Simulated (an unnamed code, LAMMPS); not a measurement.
# Hybrid functionals on liquid (K,Na)(Br,F) at 1400 K (358 atoms), part 2 of 2

Aim: see how levels and forces of liquid (K,Na)(Br,F) at 1400 K (358 atoms) change from semilocal to hybrid functionals, and at what cost.

unnamed code; Kohn-Sham DFT, PBE, PAW (set soft_2), plane waves.

The cell: 86 K, 93 Na, 57 Br and 122 F. The network of bonds at the start is that of the classical potential that made the cell. The ion parameters were fitted for water, not for melts. The Brillouin zone is sampled at Γ only, in a cell whose shortest periodic width is 22 Å.

So far. Step 4 (Functional r2SCAN (500 eV)): Forces differ from the reference by 34 meV/Å r.m.s., 10 % of their size; the pressure by -0.71 GPa and the gap by +0.60 eV. It took 17 s and 11 cycles; the reference's time can't be set against it, since the two runs asked for unlike analyses. Step 5 (Functional LDA): Forces differ from the reference by 87 meV/Å r.m.s., 26 % of their size; the pressure by -1.8 GPa and the gap by -0.21 eV.

**6. Functional HSE06, support functions**

HSE06 mixes in a quarter of exact exchange at short range, which counters self-interaction, at a higher cost. Besides, the program derives a nominal cutoff of 631 eV for this run, against the reference's 420 and the basis becomes support functions.

This step: Kohn-Sham DFT, HSE06, PAW (set soft_2), localised support functions (medium) (unnamed code).

input.yaml

```yaml
crystal:
  lattice:
    - [22.331, 0.0, 0.0]
    - [0.0, 22.331, 0.0]
    - [0.0, 0.0, 22.331]
  atoms:
    [... the 358 atom lines of step 3 ...]
kpoints:
  mp_grid: { grid: [1, 1, 1] }
hamiltonian:
  xc: hse06
scf:
  occupations: { method: gaussian, width: 0.05 }
  eigensolver: { kind: { support_functions: { accuracy: medium } } }
  mixing: { beta: 0.2 }
  max_iter: 150
output:
  forces: true
  stress: true
  populations: true
  dos:
    method: { smearing: { sigma: 0.08 } }
    de: 0.1
    projected: { site_lists: { Br: [Br], F: [F], K: [K], Na: [Na] } }
```

Run with:

```console
$ dft run input.yaml --threads 32 --pin off --max-ram 143360MiB --backend cuda --events-out ev --progress --plain --runs-dir out
```

Numbers of over 12 decimals in the logs are rounded to 6 here.

The log of the run:

```text
Warning: scf.eigensolver.kind.support_functions: disabling space-group detection — the functions' gradient is summed over unrotated k-points, so no spatial operation reduces the k-mesh or symmetrises the density; time reversal is kept, so that k and −k are solved as one point where they differ and the mesh holds both, and exact exchange and, on two spinor components, a DFT+U term hold to it where the run has them: [...]
Warning: basis.ecutwfc = 631 eV, auto-derived: no grid that the accuracy of the support functions lays serves the files at the lower one that their records recommend; a deck with other species or settings can derive another value
settings of this run that can trade accuracy for cost: scf.eigensolver.kind.support_functions [...]
[...]
Crystal: 358 atoms, lattice volume = 11135.879 Å³
Basis set: ecut = 631 eV, 400991 PW (Γ), exchange–correlation on 384×384×384 points (8 copies of the dense FFT grid, shifted against one another)
Bands: 1719, of which v1, the nominal top of the filled ones, is band 1432 counted from 1 (1431 counted from 0)
Symmetry: 1 space group operations
k-points: 1
[...]
Eigensolver: Support functions (medium, 132×132×132 points, laid for a spacing of at most 0.179762 Å, radius 4.983549 Å, up to 5.686551 Å in less dense regions, 6 sites without an atom, 1 species' potentials softened for the grid, 4 wholly corrected for its errors in the mean over positions, [...]
[...]
Frozen-core exchange: fock
SCF iter   1: F=—  HF=-528704.947052 eV  |F-HF|=—  |Δ(HF+E_count)|=         —  Δρ=1.55e-1  dr2=3.46e3  ethr=1.00e-1
[...]
SCF iter   6: F=—  HF=-528338.186906 eV  |F-HF|=—  |Δ(HF+E_count)|=    3.72e0  Δρ=8.46e-3  dr2=1.02e1  ethr=2.03e-3  κ⁻¹=4.4e-4(r=4)
SCF iter   7: F=—  HF=-528337.700273 eV  |F-HF|=—  |Δ(HF+E_count)|=   4.87e-1  Δρ=6.85e-3  dr2=5.96e0  ethr=3.55e-4  κ⁻¹=3.4e-4(r=5)
[...]
SCF iter  29: F=—  HF=-528338.834412 eV  |F-HF|=—  |Δ(HF+E_count)|=   3.56e-6  Δρ=3.24e-6  dr2=8.92e-7  ethr=9.25e-11  κ⁻¹=2.7e-6(r=8)
[...]
SCF iter  31: F=-528338.834411 eV  HF=-528338.834411 eV  |F-HF|=2.91e-9  |Δ(HF+E_count)|=   7.89e-7  Δρ=1.12e-6  dr2=1.74e-7  ethr=1.89e-11
No other occupation of the levels around the gap (3.682 eV) was tried. Of the excitations found among 13 occupied and 13 unoccupied levels over 5.11 eV the one that comes closest to being self-consistent, from an occupied level near Br atom 199 (100 % of it band 1431) into an unoccupied one near F atom 310 (100 % of it band 1432), [...]
SCF 1 converged in 31 iterations: F = -528338.865441 eV  dr2 = 1.74e-7
[...]
output.dos: on the support functions the solved levels are converged up to 4.904 eV from the Fermi level, so that the curves end at 4.444 eV, below the run's highest bands: a larger scf.n_extra_bands or scf.max_iter (beside forces or a stress its default or more) can extend them
SCF converged after 31 iterations
Stability not checked: this state was not tested for a lower state beside it, because the mixer in use, unlike msr1, does not test its closes by its own steps (another_mixer; see scf.mixing.algorithm and scf.lower_state_search)
Free energy (F): -528338.865441 eV
Frozen-core exchange: fock
[...]
Internal energy: -528338.865441 eV  (E = F + TS)
E sigma→0 (E₀):  -528338.865441 eV
Fermi energy:    1.190454 eV
[...]
Σ components = -528338.865441   (vs F -528338.865441, Δ=0.00e0)
Long-range exchange: its coarse grid errs by some 3.1e-4 eV a cell, by an estimate without the compensation charges of PAW files and what lies past its reach
--- Forces (eV/Å), atoms counted from 1 ---
[... 358 lines of forces left out ...]
  max |Σ_I F_I| component: 2.05e-3 eV/Å
--- Stress (GPa, compression-positive) ---
       -2.306851      -0.251800      -0.027711
       -0.251800      -2.336666       0.048445
       -0.027711       0.048445      -2.094897
  P = ⅓ Tr σ = -2.2461 GPa (-22.461 kbar)
--- Band table (eV) ---
[... left out ...]
  guard bands above this table: 175 of the run's 1719 bands (output.publish_guard_bands: true publishes all)
--- Löwdin populations: 358 sites ---
  site symbol       q [e]
[... 358 lines, one an atom, left out ...]
  spilling = 0.003584 (of n_electrons = 2864.000000)
```

Elapsed: 1.8 min, on 1 × NVIDIA GB200 with 32 threads of Arm Neoverse V2, shared host; peak memory 10 GiB.

That memory is the host's.

The program notes that the band table was not solved further than the SCF left it and it switched symmetry off.

Keys that differ from the reference: hamiltonian.xc = "hse06", support_functions.accuracy = "medium", scf.max_iter = 150 and scf.mixing.beta = 0.2.

Forces differ from the reference by 31 meV/Å r.m.s., 9.2 % of their size; the pressure by -0.37 GPa and the gap by +1.1 eV. It took 1.8 min and 31 cycles; the reference's time can't be set against it, since the two runs asked for unlike analyses.

**7. Functional PBEsol**

PBEsol restores the gradient expansion of exchange for slowly varying densities and usually gives shorter bonds in solids than PBE.

This step: Kohn-Sham DFT, PBEsol, PAW (set soft_2), plane waves (unnamed code).

input.yaml, the sections that differ from step 6:

```yaml
hamiltonian:
  xc: pbesol
scf:
  occupations: { method: gaussian, width: 0.05 }
output:
  forces: true
  stress: true
  populations: true
  dos:
    method: { smearing: { sigma: 0.08 } }
    de: 0.1
    projected: { site_lists: { Br: [Br], F: [F], K: [K], Na: [Na] } }
  eigenvalues: true
# crystal, kpoints: as in step 6
```

The log of the run:

```text
[...]
GPU FFT provider: cuFFT
GPU libraries: cuBLAS 13.8.1, cuFFT 12.4.0, cuSOLVER 12.3.2
[...]
Crystal: 358 atoms, lattice volume = 11135.879 Å³
Basis set: ecut = 420 eV, 217471 PW (Γ), exchange–correlation on 300×300×300 points (8 copies of the dense FFT grid, shifted against one another)
Bands: 1790, of which v1, the nominal top of the filled ones, is band 1432 counted from 1 (1431 counted from 0)
Symmetry: 1 space group operations
[...]
k-points: 1
[...]
GPU buffer pool allocated for 3375000 grid points (all kernels)
[...]
SCF iter   1: F=—  HF=-521663.808507 eV  |F-HF|=—  |Δ(HF+E_count)|=         —  Δρ=5.63e-3  dr2=2.42e0  ethr=1.77e-3  ⟨swp⟩=6.0  Hψ=7691  notcnv=0  defer=307
[...]
SCF iter  10: F=—  HF=-521663.174188 eV  |F-HF|=—  |Δ(HF+E_count)|=   2.34e-6  Δρ=2.55e-6  dr2=5.08e-7  ethr=3.51e-11  ⟨swp⟩=3.0  Hψ=2694  notcnv=0  defer=351
SCF iter  11: F=-521663.174188 eV  HF=-521663.174188 eV  |F-HF|=3.78e-8  |Δ(HF+E_count)|=   6.18e-8  Δρ=5.14e-7  dr2=2.96e-8  ethr=3.49e-12  ⟨swp⟩=18.0  Hψ=11436  notcnv=0
SCF 1 converged in 11 iterations: F = -521663.174188 eV  dr2 = 2.96e-8
[...]
SCF converged after 11 iterations
Free energy (F): -521663.174188 eV
[...]
Internal energy: -521663.174188 eV  (E = F + TS)
E sigma→0 (E₀):  -521663.174188 eV
Fermi energy:    1.421541 eV
[...]
Σ components = -521663.174188   (vs F -521663.174188, Δ=0.00e0)
--- Forces (eV/Å), atoms counted from 1 ---
[... 358 lines of forces left out ...]
  max |Σ_I F_I| component: 7.43e-5 eV/Å
--- Stress (GPa, compression-positive) ---
       -2.546970      -0.235089      -0.017416
       -0.235089      -2.576555       0.033812
       -0.017416       0.033812      -2.352272
  P = ⅓ Tr σ = -2.4919 GPa (-24.919 kbar)
--- Band table (eV) ---
[... left out ...]
--- Löwdin populations: 358 sites ---
  site symbol       q [e]
[... 358 lines, one an atom, left out ...]
  spilling = 0.004162 (of n_electrons = 2864.000000)
```

Elapsed: 9.3 s, on 1 × NVIDIA GB200 with 32 threads; peak memory 4 GiB.

That memory is the host's; the program planned up to 38.2 GiB on the GPU.

Forces differ from the reference by 38 meV/Å r.m.s., 11 % of their size; the pressure by -0.61 GPa and the gap by +0.032 eV.

**8. Functional PBE0, support functions**

PBE0 mixes in a quarter of exact exchange at all ranges. Besides, the program derives a nominal cutoff of 631 eV for this run, against the reference's 420 and the basis becomes support functions.

This step: Kohn-Sham DFT, PBE0, PAW (set soft_2), localised support functions (medium) (unnamed code).

input.yaml, the sections that differ from step 7:

```yaml
hamiltonian:
  xc: pbe0
scf:
  occupations: { method: gaussian, width: 0.05 }
  eigensolver: { kind: { support_functions: { accuracy: medium } } }
  mixing: { beta: 0.2 }
  max_iter: 150
output:
  forces: true
  stress: true
  populations: true
  dos:
    method: { smearing: { sigma: 0.08 } }
    de: 0.1
    projected: { site_lists: { Br: [Br], F: [F], K: [K], Na: [Na] } }
# crystal, kpoints: as in step 7
```

The log of the run:

```text
[...]
Crystal: 358 atoms, lattice volume = 11135.879 Å³
Basis set: ecut = 631 eV, 400991 PW (Γ), exchange–correlation on 384×384×384 points (8 copies of the dense FFT grid, shifted against one another)
Bands: 1719, of which v1, the nominal top of the filled ones, is band 1432 counted from 1 (1431 counted from 0)
Symmetry: 1 space group operations
k-points: 1
[...]
Frozen-core exchange: fock
SCF iter   1: F=—  HF=-528725.530334 eV  |F-HF|=—  |Δ(HF+E_count)|=         —  Δρ=1.49e-1  dr2=3.02e3  ethr=1.00e-1
[...]
SCF iter   6: F=—  HF=-528380.332814 eV  |F-HF|=—  |Δ(HF+E_count)|=    7.18e0  Δρ=9.43e-3  dr2=1.24e1  ethr=1.47e-3  κ⁻¹=7.5e-4(r=4)
SCF iter   7: F=—  HF=-528379.891040 eV  |F-HF|=—  |Δ(HF+E_count)|=   4.42e-1  Δρ=8.66e-3  dr2=6.45e0  ethr=4.31e-4  κ⁻¹=2.5e-4(r=5)
[...]
SCF iter  32: F=—  HF=-528380.458501 eV  |F-HF|=—  |Δ(HF+E_count)|=   1.28e-3  Δρ=3.38e-6  dr2=1.11e-6  ethr=2.43e-10  κ⁻¹=9.2e-5(r=8)
[...]
SCF iter  34: F=-528380.458511 eV  HF=-528380.458512 eV  |F-HF|=2.83e-7  |Δ(HF+E_count)|=   3.61e-6  Δρ=2.56e-6  dr2=5.77e-7  ethr=3.01e-11
[...]
SCF 1 converged in 34 iterations: F = -528380.481972 eV  dr2 = 5.77e-7
[...]
SCF converged after 34 iterations
[...]
Free energy (F): -528380.481972 eV
Frozen-core exchange: fock
[...]
Internal energy: -528380.481972 eV  (E = F + TS)
E sigma→0 (E₀):  -528380.481972 eV
Fermi energy:    1.165856 eV
[...]
E_exx,outside = -0.000015  (E_exx less half of what E_band holds of it)
[...]
Σ components = -528380.481972   (vs F -528380.481972, Δ=0.00e0)
[...]
--- Forces (eV/Å), atoms counted from 1 ---
[... 358 lines of forces left out ...]
  max |Σ_I F_I| component: 6.82e-4 eV/Å
--- Stress (GPa, compression-positive) ---
       -2.317168      -0.251747      -0.027600
       -0.251747      -2.346904       0.048012
       -0.027601       0.048012      -2.105549
  P = ⅓ Tr σ = -2.2565 GPa (-22.565 kbar)
--- Band table (eV) ---
[... left out ...]
[...]
--- Löwdin populations: 358 sites ---
  site symbol       q [e]
[... 358 lines, one an atom, left out ...]
  spilling = 0.003588 (of n_electrons = 2864.000000)
```

The job ended after 2.2 min (1 × NVIDIA GB200 with 32 threads; peak memory 10 GiB).

That memory is the host's.

Keys that differ from the reference: hamiltonian.xc = "pbe0", support_functions.accuracy = "medium", scf.max_iter = 150 and scf.mixing.beta = 0.2.

Forces differ from the reference by 32 meV/Å r.m.s., 9.4 % of their size; the pressure by -0.38 GPa and the gap by +1.8 eV. It took 2.2 min and 34 cycles; the reference's time can't be set against it, since the two runs asked for unlike analyses.

**9. The ladder side by side**

Differences are against the plane-wave reference (Kohn-Sham DFT, PBE, PAW (set soft_2), plane waves), whose r.m.s. force component is 0.338 eV/Å. Times are for 1 × NVIDIA GB200 with 32 threads of Arm Neoverse V2, shared host. The reference's time includes grids, which some other runs skip.

```
                                run  Δ force, r.m.s. (meV/Å)  share of r.m.s. force (%)  Δ pressure (GPa)  Δ gap (eV)  cycles     time  host memory (GiB)
                          reference                        -                          -                 -           -      10    9.9 s                4.0
         functional r2SCAN (500 eV)                     34.1                       10.1            -0.711       0.597      11     17 s                5.2
                     functional LDA                     87.2                       25.8             -1.76      -0.206      11    9.2 s                4.2
functional HSE06, support functions                     31.2                       9.25            -0.365        1.10      31  1.8 min                 10
                  functional PBEsol                     37.9                       11.2            -0.611      0.0321      11    9.3 s                4.0
 functional PBE0, support functions                     31.9                       9.44            -0.376        1.84      34  2.2 min                 10
```

**10. The reference in detail**

The comparisons rest on this run, so its electronic structure is set out here.

Length of the force by element:

```
element  coordination  atoms  mean length of the force (eV/Å)  spread   least  most
     Br           all     57                            0.437   0.192   0.106  1.07
      F           all    122                            0.501   0.238   0.086  1.25
      K           all     86                            0.531   0.264   0.107  1.42
     Na           all     93                            0.609   0.277  0.0704  1.29
```

Löwdin charges by element (they lack the spilled electrons, 0.032 e an atom on average):

```
element  coordination  atoms  mean charge (e)  spread   least    most
     Br           all     57           -0.651   0.022  -0.697  -0.591
      F           all    122           -0.776  0.0077  -0.795  -0.753
      K           all     86            0.825  0.0304   0.757   0.875
     Na           all     93            0.779   0.031   0.667   0.829
```

Density of states as counts of states in windows of 1 eV (from the Fermi level), total and some projections:

```
from (eV)  to (eV)  total    F p   Br p  Na s   K s    K p
      -14      -13  362.6    0.8    0.5   1.0   1.3  316.1
      -13      -12   60.8    0.3    0.1   0.1   0.1   58.8
      -12       -5    0.0    0.0    0.0   0.0   0.0    0.0
       -5       -4   31.7   28.4    1.6   0.9   0.2    0.1
       -4       -3  373.0  299.9   56.3   7.4   3.9    0.9
       -3       -2  543.1  331.1  195.1   4.6   5.0    1.1
       -2       -1  126.4   49.7   73.6   0.8   0.9    0.1
       -1        1    0.0    0.0    0.0   0.0   0.0    0.0
        1        2   14.8    0.4    0.5   5.8   6.2    0.0
        2        3   50.3    1.7    2.0  20.7  18.6    0.2
        3        4  109.0    3.4    3.4  38.6  37.2    0.3
        4        5  181.4    3.3    2.8  39.7  39.0    0.2
```

The curve was stored every 0.10 eV, coarse against its broadening of 0.08 eV, so these counts are rough.

Between -26 and -14 eV lie 1008 more states.

The stored curve holds about 2506 of the 2864 electrons; the rest, give or take the few that broadening carries across the Fermi level, lie in deeper levels below its range.

Not all projections were asked for or kept, so they needn't add up to the total.

The levels nearest the highest filled one (over half full), pooled over k-points and spins:

```
level less the highest filled one (eV)  occupation
                                -0.193           2
                                -0.147           2
                               -0.0924           2
                               -0.0763           2
                               -8.0e-4           2
                                     0           2
                                  2.58           0
                                  2.88           0
                                  2.97           0
                                  3.04           0
                                  3.05           0
                                  3.08           0
```

Mean Löwdin charges: Br -0.65, F -0.78, K +0.82, Na +0.78 e (they miss 0.40 % of the electrons, so they add up to more than the cell's charge).

**11. Structure statistics**

Bonds and neighbours are counted at the geometry of the runs.

Density 1.84 g/cm³, 31.11 Å³ an atom.

Pair distribution functions g(r), in bins of 0.2 Å:

```
r (Å)  total   F-F  F-Na   F-K  F-Br  Na-Na  Na-K
 2.00   0.02  0.00  0.09  0.00  0.00   0.00  0.00
 2.20   0.70  0.00  3.96  0.00  0.00   0.00  0.00
 2.40   1.31  0.00  6.58  0.91  0.00   0.00  0.00
 2.60   1.50  0.09  4.27  4.28  0.00   0.15  0.00
 2.80   1.17  0.00  1.59  3.62  0.00   0.00  0.20
 3.00   0.97  0.85  0.44  1.81  0.00   0.68  0.48
 3.20   1.16  1.27  0.69  1.52  0.30   0.70  0.65
 3.40   1.14  1.78  0.34  0.95  0.82   1.89  1.43
 3.60   1.05  2.02  0.42  0.59  1.03   1.65  1.57
 3.80   1.06  1.98  0.43  0.47  1.50   1.98  1.31
 4.00   1.03  1.39  0.37  0.63  1.52   1.53  1.72
 4.20   1.04  1.28  0.58  0.50  1.17   1.05  2.19
 4.40   1.00  1.67  0.46  0.54  1.28   1.44  1.37
 4.60   1.02  1.44  0.62  0.38  1.71   1.01  1.66
 4.80   1.01  1.16  1.15  0.80  1.02   1.33  0.89
 5.00   0.89  0.99  0.93  0.72  0.81   0.78  1.13
 5.20   0.93  0.83  1.15  1.06  1.09   0.68  0.80
 5.40   1.07  0.88  1.44  1.24  0.89   0.81  0.93
 5.60   1.04  0.83  1.42  1.10  0.81   0.78  0.85
 5.80   0.98  0.60  1.52  1.10  1.04   0.73  0.59
 6.00   0.98  0.68  1.41  1.21  0.76   0.88  0.77
 6.20   0.97  0.54  1.08  1.32  0.88   0.56  0.88
 6.40   0.90  0.97  0.93  1.29  0.53   0.65  0.82
 6.60   1.05  1.11  1.13  1.17  0.79   1.08  0.90
 6.80   1.02  1.02  0.96  1.07  0.82   1.06  1.02
 7.00   0.99  0.98  0.89  0.95  1.14   1.16  0.87
 7.20   1.00  1.14  0.84  0.98  0.97   1.09  1.09
 7.40   1.04  1.34  0.77  0.89  0.98   1.16  1.17
```

A closer look about K37, which bears the longest force: 8 atoms, nearest first, numbered in the order of the input, with positions taken from that point.

```
 atom      x      y      z  distance (Å)  Löwdin charge (e)     Fx     Fy  Fz (eV/Å)
  K37   0.00   0.00   0.00          0.00               0.80  -0.51  -0.79      -1.05
 F245  -1.44  -0.22  -2.28          2.71              -0.78   0.08   0.25      -0.15
Br185   2.94  -0.02   0.87          3.07              -0.64   0.20   0.10       0.37
Na110   0.74   0.85   2.92          3.13               0.74   0.10   0.39       0.86
 F343   0.71  -2.88  -1.16          3.19              -0.78   0.75  -0.41       0.09
Br230   0.50   3.35  -0.07          3.38              -0.66   0.27  -0.05      -0.07
Br222  -2.07  -1.18   2.58          3.51              -0.64   0.38   0.08       0.19
 Na90  -1.98   1.89  -2.49          3.70               0.79  -0.18   0.05      -0.03
```

**12. What came out**

```yaml
free_energy_per_atom: -1475.3145 eV/atom
pressure: -1.881 GPa
r_m_s_force_component: 0.3377 eV/Å
spacing_of_highest_filled_and_lowest_empty_level: 2.585 eV
wall_time_of_the_6_dft_runs: 4.8 min
```

In order of size, the gap is 2.38 eV (LDA), 2.58 eV (PBE), 2.62 eV (PBEsol), 3.18 eV (r2SCAN), 3.68 eV (HSE06, in support functions) and 4.42 eV (PBE0, in support functions). Among the changes of functional, dispersion, potentials or spin set against this reference that can be judged, functional LDA moves the forces most, by 87 meV/Å r.m.s. (26 %). Left aside here: functional HSE06, support functions (31 meV/Å) and functional PBE0, support functions (32 meV/Å). The gap changes by +1.10 eV with HSE06 (besides, the program derives a nominal cutoff of 631 eV for this run, against the reference's 420 and the basis becomes support functions).

The highest filled and lowest empty levels differ by 2.58 eV (at Γ alone); a semilocal functional tends to put such gaps too low. In a disordered cell it changes from sample to sample and from frame to frame.

What to keep in mind: The force components of 0.34 eV/Å r.m.s. hold both thermal displacement and the mismatch between the potential that made the cell and DFT. The pressure of -1.9 GPa is that of one thermal frame, in which the classical model's bond lengths enter as well as the volume, without the kinetic term.

[Logs are printed without paths, hosts, clocks, repeated set-up lines and the standing remarks that a program may print on its own settings, such as how far it seeks lower states.]

[Hosts, paths, dates, database ids (printed as entryN), source tags and the programs' standing remarks are cut or masked in the printed files.]
